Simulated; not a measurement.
# Lattice dynamics of KCl(001) slab, 2 layers, part 2 of 2

Aim: the vibrations of KCl(001) slab, 2 layers, their spectra, and whether the structure is stable.

DFT PBE, scalar-relativistic, plane waves, PAW.

So far. Step 3 (Relaxing to small forces for the phonons): The largest force component left is 0.20 meV/Å, within the tolerances set.

### 4. Linear response at the zone centre

The zone centre comes first: it holds the modes that light can see, as far as symmetry allows. The response to a homogeneous field gives the Born charges and the dielectric tensor.

Contents of input.yaml:

```yaml
crystal:
  lattice:
    - [3.128737241, 3.128737241, 0.0]
    - [-3.128737241, 3.128737241, 0.0]
    - [0.0, 0.0, 30.09002742]
  atoms:
    - { symbol: Cl, position: [0.5, 0.5, 0.2146269265] }
    - { symbol: Cl, position: [0.0, 0.0, 0.3219295803] }
    - { symbol: K, position: [0.0, 0.0, 0.216636238] }
    - { symbol: K, position: [0.5, 0.5, 0.3199202687] }
  periodic: [true, true, false]
kpoints:
  mp_grid: { grid: [4, 4, 1] }
hamiltonian:
  xc: pbe
scf:
  occupations: { method: fixed }
output:
  eigenvalues: true
phonons:
  method: dfpt
  dielectric: true
```

The run is started by

```
$ dft run input.yaml --threads 8 --pin off --max-ram 14336MiB --backend cpu --events-out ev --progress --plain --runs-dir out
```

Numbers of over 12 decimals in the logs are rounded to 6 here.

What it wrote:

```text
Warning: phonons.dielectric: true without phonons.rigid_motions: the static dielectric tensor ε⁰ will be withheld (ε∞, Z* and the rows of modes are given); for a crystal or a slab, whose only rigid motions are the translations, set phonons.rigid_motions: translations
Warning: crystal.symmetry: narrowed to the stabiliser of the run's FFT grids — unitary ops 16 → 8. A phonons.method: dfpt run fills in the rows of the dynamical matrix that it does not solve by its symmetry operations, which is exact only for operations that map its FFT grids onto themselves: filled in by any other, the frequencies could depend on the order in which like atoms are typed, or, by more than the grids' own error, on where the crystal sits among the grids' points. Excluded: 8 operations. The run can therefore solve more perturbations, solve them on more k-points, or both, and cost more. [rest of the remark cut]
[...]
Crystal: 4 atoms, lattice volume = 589.102 Å³
Basis set: ecut = 420 eV, 11637 PW (Γ), exchange–correlation on 60×60×432 points (8 copies of the dense FFT grid, shifted against one another)
Bands: 20, of which v1, the nominal top of the filled ones, is band 16 counted from 1 (15 counted from 0)
Symmetry: 16 space group operations
k-points: 7 of 16 (irreducible under 2 space group operations, time reversal used)
[...]
SCF iter   1: F=—  HF=-5242.165356 eV  |F-HF|=—  |Δ(HF+E_count)|=         —  Δρ=2.61e-4  dr2=7.31e-4  ethr=1.77e-3  ⟨swp⟩=7.3  Hψ=707  notcnv=0  defer=17
[...]
SCF iter   8: F=-5242.167201 eV  HF=-5242.167201 eV  |F-HF|=1.69e-10  |Δ(HF+E_count)|=   1.38e-9  Δρ=4.55e-8  dr2=1.28e-11  ethr=1.00e-12  ⟨swp⟩=21.9  Hψ=1297  notcnv=0
SCF 1 converged in 8 iterations: F = -5242.167201 eV  dr2 = 1.28e-11
[...]
DFPT response loops at Γ: preconditioner auto → none (the input reference at scf.mixing.eps_inf says where Resta's filter doesn't serve); β = 0.50; Broyden in place of MSR1
── the response to a field inside a basis, on 4×4×1 k-points: an SCF that follows is theirs, and a resumed run solves both again ──
Bands: 17, of which v1, the nominal top of the filled ones, is band 16 counted from 1 (15 counted from 0)
k-points: 3 of 16 (irreducible under 8 space group operations)
[...]
Eigensolver: Dense (3 Hₖ)
SCF iter   1: F=—  HF=-5242.163306 eV  |F-HF|=—  |Δ(HF+E_count)|=         —  Δρ=5.02e-5  dr2=3.35e-6  ethr=1.00e-1
[...]
SCF iter   3: F=-5242.163311 eV  HF=-5242.163311 eV  |F-HF|=8.22e-9  |Δ(HF+E_count)|=   1.40e-6  Δρ=1.19e-6  dr2=1.18e-8  ethr=2.71e-9
SCF 1 converged in 3 iterations: F = -5242.163311 eV  dr2 = 1.18e-8
[...]
SCF converged after 8 iterations
Free energy (F): -5242.167201 eV
[...]
Internal energy: -5242.167201 eV  (E = F + TS)
E sigma→0 (E₀):  -5242.167201 eV
Fermi energy:    -6.237648 eV
[...]
--- Band table (eV; the first three rows and the last of 7) ---
  k-point 0: bands = [... 12 lower, -6.3360, -6.3360, -6.2376, -6.2376, -1.2790 (-1.2791°), -0.7087 (-0.7095°), 0.1750, 0.4760]
  k-point 1: bands = [... 12 lower, -6.5225, -6.4279, -6.3745, -6.3616, -0.6118 (-0.6119°), -0.2521 (-0.2528°), 0.7236, 0.9598]
  k-point 2: bands = [... 12 lower, -6.4984, -6.4984, -6.4614, -6.4614, 0.7427, 0.7427, 1.0096, 1.0096]
  k-point 6: bands = [... 12 lower, -6.5432, -6.5432, -6.4051, -6.4051, 0.7303, 0.7303, 1.8179, 1.8179]
  ° read free of the cell's end (the report's vacuum.weakly_bound_levels)
--- Phonons (Γ-DFPT): 8 representative perturbations + reference, on 7 of 16 k-points (Σ response iterations 38) ---
  ASR residual: 2.105e-4 → 0.000e0 eV/Å²; symmetrization residual: 4.633e-6 eV/Å²
  The last average, over the group as it would stand without the narrowing to the FFT grids, took up to 1.941e-5 eV/Å² of the zone centre's force constants
  ASR residual per site (eV/Å²): 1.56e-4 2.10e-4 8.56e-5 3.68e-5
  Γ frequencies (cm⁻¹): 0.00 0.00 0.00 46.39 46.39 102.46 107.94 143.51 143.51 145.24 145.24 161.46
  ε∞ (high-frequency dielectric tensor):
        1.290728     0.000000     0.000000
        0.000000     1.290728     0.000000
        0.000000     0.000000     1.126254
  α∞ (the layer's polarisability for a field applied outside it; Å, Gaussian; ε∞ is over the cell's 30.090 Å):
        0.696145     0.000000     0.000000
        0.000000     0.696145     0.000000
        0.000000     0.000000     0.302314
  ε⁰ (static dielectric tensor): not given — the deck does not say what the cell's rigid motions are, and on a molecule in a box or a wire the rigid rotations would enter the sum over the modes at Γ. For a crystal or a slab, whose only rigid motions are the translations, set phonons.rigid_motions: translations.
  Born effective charges Z* (e; rows j = field, columns β = displacement):
    site 0:
        -1.17277   -0.00000    0.00000
         0.00000   -1.17277   -0.00000
         0.00000    0.00000   -0.47368
    site 1:
        -1.17277   -0.00000   -0.00000
         0.00000   -1.17277    0.00000
        -0.00000   -0.00000   -0.47368
    site 2:
         1.17277    0.00000    0.00000
        -0.00000    1.17277    0.00000
         0.00000   -0.00000    0.47368
    site 3:
         1.17277    0.00000   -0.00000
         0.00000    1.17277    0.00000
        -0.00000    0.00000    0.47368
  Z* charge neutrality: 1.293e-3 e pre-enforcement
  solved inside a basis spanned on kpoints, on 4×4×1 k-points, its susceptibility summed on 8×8×1: ε∞ is read to err by 1.3e-3, Z* by 1.0e-2 e (field_mesh: kpoints solves on kpoints); Z* is corrected for what the basis lacks
  optical modes at Γ without the LO–TO term, one row a degenerate level:
      ω (cm⁻¹)  modes    IR ((D/Å)²/amu)
         46.39      2             0.0000
        102.46      1             0.0000
        107.94      1             0.0000
        143.51      2             6.8267
        145.24      2             0.0000
        161.46      1             0.5568
```

Elapsed: 15 s, on 8 threads of AMD EPYC 9R45 (Zen 5), shared host; peak memory 1.4 GiB.

In the SCF lines HF is the Harris–Foulkes energy and dr2 the Hartree energy of the density residual, in eV; the loop may stop once dr2 is under the threshold and the program's other checks hold. Hψ counts applications of the Hamiltonian.

Numbers from this step:

- sum-rule residual before enforcement: 2.10e-4 eV/Å²
- miss of the charge sum rule: 0.001293 e
- estimated error of the dielectric tensor: 0.001251
- estimated error of the Born charges: 0.01039 e
- point group: 4/mmm
- highest optical mode at the zone centre (no LO-TO term): 161.5 cm⁻¹
- lowest optical zone-centre mode: 46.39 cm⁻¹
- largest Born charge (third of the trace): -0.9398 e

Without the LO-TO term. Patterns of degenerate modes are one choice out of their space. Modes at Γ, with each element's share of the kinetic energy:

| mode | frequency (cm⁻¹) | symmetry | Cl % | K % |
| --- | --- | --- | --- | --- |
| 1 | 0.0 | acoustic | 48 | 52 |
| 2 | 0.0 | acoustic | 48 | 52 |
| 3 | 0.0 | acoustic | 48 | 52 |
| 4 | 46.4 | Eg | 47 | 53 |
| 5 | 46.4 | Eg | 47 | 53 |
| 6 | 102.5 | A1g | 14 | 86 |
| 7 | 107.9 | A1g | 86 | 14 |
| 8 | 143.5 | Eu | 52 | 48 |
| 9 | 143.5 | Eu | 52 | 48 |
| 10 | 145.2 | Eg | 53 | 47 |
| 11 | 145.2 | Eg | 53 | 47 |
| 12 | 161.5 | A2u | 52 | 48 |

Displacements in mode 5 (46.4 cm⁻¹), the largest set to 1:
```
Cl1  0.00 -0.99  0.00
Cl2  0.00  0.99  0.00
K3   0.00 -1.00  0.00
K4   0.00  1.00  0.00
```

Displacements in mode 9 (143.5 cm⁻¹), the largest set to 1:
```
Cl1 -0.01  1.00  0.00
Cl2 -0.01  1.00  0.00
K3   0.01 -0.91  0.00
K4   0.01 -0.91  0.00
```

High-frequency dielectric tensor, averaged over the cell of height 30.1 Å or as lengthened by the program, vacuum included. Tensor:

|  | x | y | z |
| --- | --- | --- | --- |
| x | 1.291 | 0 | 0 |
| y | 0 | 1.291 | 0 |
| z | 0 | 0 | 1.126 |

Born charge (rows field, columns displacement) (e), principal values of the symmetric part by kind of site:

| atom | atoms with these values | low | middle | high | mean |
| --- | --- | --- | --- | --- | --- |
| Cl1 | 2 | -1.17 | -1.17 | -0.47 | -0.94 |
| K3 | 2 | 0.47 | 1.17 | 1.17 | 0.94 |

In full for Cl1:

```
-1.17  0.00  0.00
 0.00 -1.17  0.00
 0.00  0.00 -0.47
```

Transverse modes. Infrared lines, with heights relative to the strongest:

| position (cm⁻¹) | label | relative intensity |
| --- | --- | --- |
| 46 | Eg | 0.0 |
| 102 | A1g | 0.0 |
| 108 | A1g | 0.0 |
| 144 | Eu | 100 |
| 145 | Eg | 0.0 |
| 162 | A2u | 8.2 |

Before it was imposed, the acoustic sum rule was missed by 2.1e-4 eV/Å² and the charge sum rule by 0.0013 e. Small misses are needed for a sound result but don't prove that mesh and cutoff are converged. The lowest optical mode is real, 46.4 cm⁻¹.

### 5. Response at finite wavevector

Stability and thermal properties need the whole zone. Linear response on a 2×2×1 q mesh gives force constants as far as a supercell of that size would, and the tensors from the zone-centre run are typed in so that the long-range dipole term is interpolated apart.

input.yaml, the sections that differ from step 4:

```yaml
phonons:
  method: dfpt
  qmesh: [2, 2, 1]
  temperatures: { t_max: 1000, t_step: 50 }
  qpath:
    path: [[0.0, 0.0, 0.0], [0.0, 0.5, 0.0], [0.5, 0.5, 0.0], [0.0, 0.0, 0.0]]
    npoints: 10
  isolated: true
  non_analytic_term:
    high_frequency_dielectric_tensor: [[1.2907, 0.0, 0.0], [0.0, 1.2907, 0.0], [0.0, 0.0, 1.1263]]
    born_effective_charges:
      - { species: Cl, tensor: [[-1.1728, 0.0, 0.0], [0.0, -1.1728, 0.0], [0.0, 0.0, -0.4737]] }
      - { species: Cl, tensor: [[-1.1728, 0.0, 0.0], [0.0, -1.1728, 0.0], [0.0, 0.0, -0.4737]] }
      - { species: K, tensor: [[1.1728, 0.0, 0.0], [0.0, 1.1728, 0.0], [0.0, 0.0, 0.4737]] }
      - { species: K, tensor: [[1.1728, 0.0, 0.0], [0.0, 1.1728, 0.0], [0.0, 0.0, 0.4737]] }
    source: "zone-centre run at this cell"
# crystal, kpoints, hamiltonian, scf, output: as in step 4
```

What it wrote:

```text
Warning: phonons: the dynamical matrix that this run interpolates holds no multipole term above the dipole-dipole one, and a site of this crystal is no centre of inversion, so its interpolated transverse optical and acoustic branches and sound speeds can stay off near Gamma, and the density of states and the thermodynamics with them. What a run solves at a wave vector of phonons.qpoints, Gamma apart, where the deck admits one, is free of this, and under fd what a larger phonons.supercell samples
[...]
Crystal: 4 atoms, lattice volume = 589.102 Å³
Basis set: ecut = 420 eV, 11637 PW (Γ), exchange–correlation on 60×60×432 points (8 copies of the dense FFT grid, shifted against one another)
Bands: 20, of which v1, the nominal top of the filled ones, is band 16 counted from 1 (15 counted from 0)
Symmetry: 16 space group operations
k-points: 6 of 16 (irreducible under 8 space group operations)
[...]
SCF iter   1: F=—  HF=-5242.165406 eV  |F-HF|=—  |Δ(HF+E_count)|=         —  Δρ=2.62e-4  dr2=7.39e-4  ethr=1.77e-3  ⟨swp⟩=7.3  Hψ=608  notcnv=0  defer=14
[...]
SCF iter   9: F=-5242.167201 eV  HF=-5242.167201 eV  |F-HF|=3.09e-11  |Δ(HF+E_count)|=  1.15e-10  Δρ=1.90e-8  dr2=3.34e-12  ethr=1.00e-12  ⟨swp⟩=20.7  Hψ=1004  notcnv=0
SCF 1 converged in 9 iterations: F = -5242.167201 eV  dr2 = 3.34e-12
[...]
NSCF: frozen V_eff on 6 k-points
[...]
DFPT response loops at q = (0, 0, 0) (fractional): preconditioner auto → none (the input reference at scf.mixing.eps_inf says where Resta's filter doesn't serve); β = 0.50; Broyden in place of MSR1
[...]
SCF converged after 9 iterations
Free energy (F): -5242.167201 eV
[...]
Internal energy: -5242.167201 eV  (E = F + TS)
E sigma→0 (E₀):  -5242.167201 eV
Fermi energy:    -6.237654 eV
[...]
--- Band table (eV; the first three rows and the last of 6) ---
  k-point 0: bands = [... 12 lower, -6.3360, -6.3360, -6.2377, -6.2377, -1.2790 (-1.2791°), -0.7087 (-0.7095°), 0.1746, 0.4751]
  k-point 1: bands = [... 12 lower, -6.5226, -6.4279, -6.3745, -6.3616, -0.6118 (-0.6119°), -0.2521 (-0.2529°), 0.7232, 0.9589]
  k-point 2: bands = [... 12 lower, -6.4984, -6.4984, -6.4614, -6.4614, 0.7427, 0.7427, 1.0096, 1.0096]
  k-point 5: bands = [... 12 lower, -6.5432, -6.5432, -6.4051, -6.4051, 0.7303, 0.7303, 1.8179, 1.8179]
  ° read free of the cell's end (the report's vacuum.weakly_bound_levels)
--- Phonons (Γ-DFPT): 8 representative perturbations + reference (Σ response iterations 42) ---
  ASR residual: 9.028e-5 → 0.000e0 eV/Å²; symmetrization residual: 3.210e-6 eV/Å²
[...]
ASR residual per site (eV/Å²): 7.09e-5 7.03e-5 9.03e-5 1.81e-5
[...]
--- Phonons (arbitrary-q DFPT): 3 irreducible q on the 2×2×1 mesh ---
  q = [0.0000, 0.0000, 0.0000] (star 1, of the zone-centre solve; hermiticity 3.87e-6, symmetrization 4.81e-13, taken by the last average 1.21e-5): -0.00 -0.00 0.00 46.39 46.39 102.46 107.94 143.51 143.51 145.24 145.24 161.46
  q = [0.0000, -0.5000, 0.0000] (star 2, 8 solved perturbations in 76 linear systems a pass and spin channel, the states on 10 of 16 k-point pairs; hermiticity 3.12e-6, symmetrization 1.04e-8, taken by the last average 9.73e-6): 56.86 56.86 99.29 99.29 100.64 100.64 110.48 110.48 140.28 140.28 155.47 155.47
[...]
sum rule: each row above includes the acoustic sum rule's correction from the zone centre's row sums; it moved no ω² by more than (0.79 cm⁻¹)²
  mesh force constants: q→R imaginary residual 5.32e-18; ASR residual 9.028e-5 → 0.000e0 eV/Å²; symmetrization residual 6.661e-16 eV/Å²
  interpolated dispersion: 31 rows × 12 modes
  density of states and harmonic sums: on the 14×14×1 q-mesh, interpolated from the force constants of a 2×2×1 supercell (with the dipole–dipole term of supplied tensors)
  largest difference from the sums on the solved wave vectors: F 1.61e-1 eV, S 2.15e-4 and C_V 5.45e-5 eV/K
  zero-point energy: 0.078181 eV/cell   skipped modes (ω ≤ 0): 7, of them read as no rigid motion or as one in doubt: 4 (1.020e-1 modes/cell left out, lowest -8.46 cm⁻¹)   left out of the sums: 9.78e-3 of the cell's modes: C_V's classical limit lies that fraction below 3 k_B per atom; for a crystal, a wire or a layer, F and S can be off by more, and a phonons.interpolated_qmesh denser along its periods is the remedy for the sampling
```

Wall time 23 s (8 threads); peak memory 1.9 GiB; 2.4 min of CPU time.

Numbers from this step:

* sum-rule residual before enforcement: 9.03e-5 eV/Å²
* lowest frequency on the path: -7.790 cm⁻¹
* highest frequency on the path or at a solved wavevector: 178.8 cm⁻¹
* lowest mode on the q mesh (acoustic modes at Γ apart): 46.02 cm⁻¹

Frequencies (cm⁻¹) solved at each irreducible wavevector; negative means imaginary. Frequencies by wavevector, by row:

| q in reciprocal lattice units | star | mode 1 | mode 2 | mode 3 | mode 4 | mode 10 | mode 11 | mode 12 |
| --- | --- | --- | --- | --- | --- | --- | --- | --- |
| 0 0 0 | 1 | 0 | 0 | 0 | 46.4 | 145.2 | 145.2 | 161.5 |
| 0 -0.5 0 | 2 | 56.9 | 56.9 | 99.3 | 99.3 | 140.3 | 155.5 | 155.5 |
| -0.5 -0.5 0 | 1 | 46 | 46 | 71.6 | 71.6 | 149.8 | 152.5 | 152.5 |

Interpolated from a 2×2×1 q mesh, rough between the solved points, with the LO-TO term (at Γ the limit along the path; where Γ stands inside the path, tables give the limit on arrival). The phonon branches at the labelled points (cm⁻¹):

| point | branch 1 | branch 2 | branch 3 | branch 4 | branch 9 | branch 10 | branch 11 | branch 12 |
| --- | --- | --- | --- | --- | --- | --- | --- | --- |
| Γ | 0 | 0 | 0 | 46 | 144 | 145 | 145 | 162 |
| halfway | 20 | 56 | 70 | 74 | 134 | 135 | 154 | 173 |
| X | 57 | 57 | 99 | 99 | 140 | 140 | 156 | 156 |
| halfway | 51 | 51 | 84 | 84 | 146 | 146 | 150 | 150 |
| M | 46 | 46 | 72 | 72 | 150 | 150 | 152 | 152 |
| halfway | 28 | 60 | 77 | 89 | 130 | 139 | 152 | 153 |
| Γ | 0 | 0 | 0 | 46 | 144 | 145 | 145 | 162 |

The phonon density of states has structure finer than the step of the table below, so its rows give means over 10 cm⁻¹, whole bins alone (the curve runs from -9 to 179 cm⁻¹). Peaks (cm⁻¹: height): 77.0: 0.0959, 99.0: 0.169, 111.0: 0.124, 121.0: 0.120, 145.0: 0.138, 151.0: 0.276.

Tetrahedra on a 14×14×1 mesh, mean over bins of 2 cm-1. Interpolated from a 2×2×1 q mesh, rough between the solved points. The phonon density of states by wavenumber; means over each step:

| wavenumber (cm⁻¹) | phonon density of states (1/cm⁻¹/cell) |
| --- | --- |
| 0 | 0.00654 |
| 10 | 0.00738 |
| 20 | 0.0159 |
| 30 | 0.0244 |
| 40 | 0.0382 |
| 50 | 0.0544 |
| 60 | 0.0537 |
| 70 | 0.0729 |
| 80 | 0.0709 |
| 90 | 0.0957 |
| 100 | 0.145 |
| 110 | 0.0998 |
| 120 | 0.0922 |
| 130 | 0.0695 |
| 140 | 0.110 |
| 150 | 0.172 |
| 160 | 0.0400 |
| 170 | 0.0208 |

The partial phonon density of states has structure finer than the step of the table below, so its rows give means over 10 cm⁻¹, whole bins alone (the curve runs from -20 to 176 cm⁻¹). Peaks (cm⁻¹: height): Cl 38.0: 0.0272, 102.2: 0.0767, 113.3: 0.0636, 151.6: 0.132; K 38.0: 0.0297, 81.2: 0.0595, 99.8: 0.0976, 113.3: 0.0481, 122.0: 0.0510, 151.6: 0.110.

Phonopy on the run's constants, 13x13x1 mesh, Gaussian sigma 2.0 cm-1. Interpolated from a 2×2×1 q mesh, rough between the solved points. The partial phonon density of states by wavenumber; means over each step; values in 1/cm⁻¹/cell:

| wavenumber (cm⁻¹) | Cl | K |
| --- | --- | --- |
| -10 | 0.00471 | 0.00523 |
| 0 | 0.00189 | 0.00209 |
| 10 | 0.00355 | 0.00392 |
| 20 | 0.00789 | 0.00869 |
| 30 | 0.0105 | 0.0115 |
| 40 | 0.0184 | 0.0200 |
| 50 | 0.0259 | 0.0286 |
| 60 | 0.0230 | 0.0263 |
| 70 | 0.0321 | 0.0395 |
| 80 | 0.0335 | 0.0466 |
| 90 | 0.0453 | 0.0494 |
| 100 | 0.0605 | 0.0782 |
| 110 | 0.0525 | 0.0425 |
| 120 | 0.0423 | 0.0397 |
| 130 | 0.0471 | 0.0323 |
| 140 | 0.0602 | 0.0525 |
| 150 | 0.101 | 0.0861 |
| 160 | 0.0295 | 0.0267 |
| 170 | 7.7e-5 | 7.1e-5 |

Symmetry leaves 3 wavevectors to solve. The lowest mode among them, the acoustic zeros apart, lies at q = (-0.5, -0.5, 0) and is real, 46.0 cm⁻¹. Between them the interpolated path dips to 8i cm⁻¹.

### 6. Summary of results

| Property | Result |
| --- | --- |
| space group after relaxation (within 0.01 Å) | P4/nmm |
| area per atom | 4.89 Å² |
| gap on the k-mesh | 4.96 eV |
| highest optical mode at the zone centre (no LO-TO term) | 161 cm⁻¹ |
| lowest optical zone-centre mode | 46.4 cm⁻¹ |
| largest Born charge (third of the trace) | -0.940 e |
| lowest mode on the q mesh (acoustic modes at Γ apart) | 46.0 cm⁻¹ |
| highest frequency on the path or at a solved wavevector | 179 cm⁻¹ |
| imaginary modes on the 2×2×1 q mesh | none |

**Reading.** No mode is imaginary at the 3 irreducible wavevectors solved, but between them the interpolated path dips to 7.8i cm⁻¹, so stability is not settled. Without the field, the optical modes at Γ span 46 to 161 cm⁻¹. The strongest infrared line is at 144 cm⁻¹. The q mesh stands for a supercell only 8.8 Å across, so branches between the solved wavevectors are rough. In a sheet or slab the interpolated bending branch near Γ is rough, since the rotational sum rule isn't imposed. Dielectric tensors refer to the cell with its vacuum. The starting cell was built on a prototype and not taken from a measurement. These are harmonic frequencies at zero temperature: anharmonic shifts, linewidths and thermal expansion are left out.

[Logs are printed without paths, hosts, clocks, repeated set-up lines and the standing remarks that a program may print on its own settings, such as how far it seeks lower states.]

[Hosts, paths, dates, database ids (printed as entryN), source tags and the programs' standing remarks are cut or masked in the printed files.]
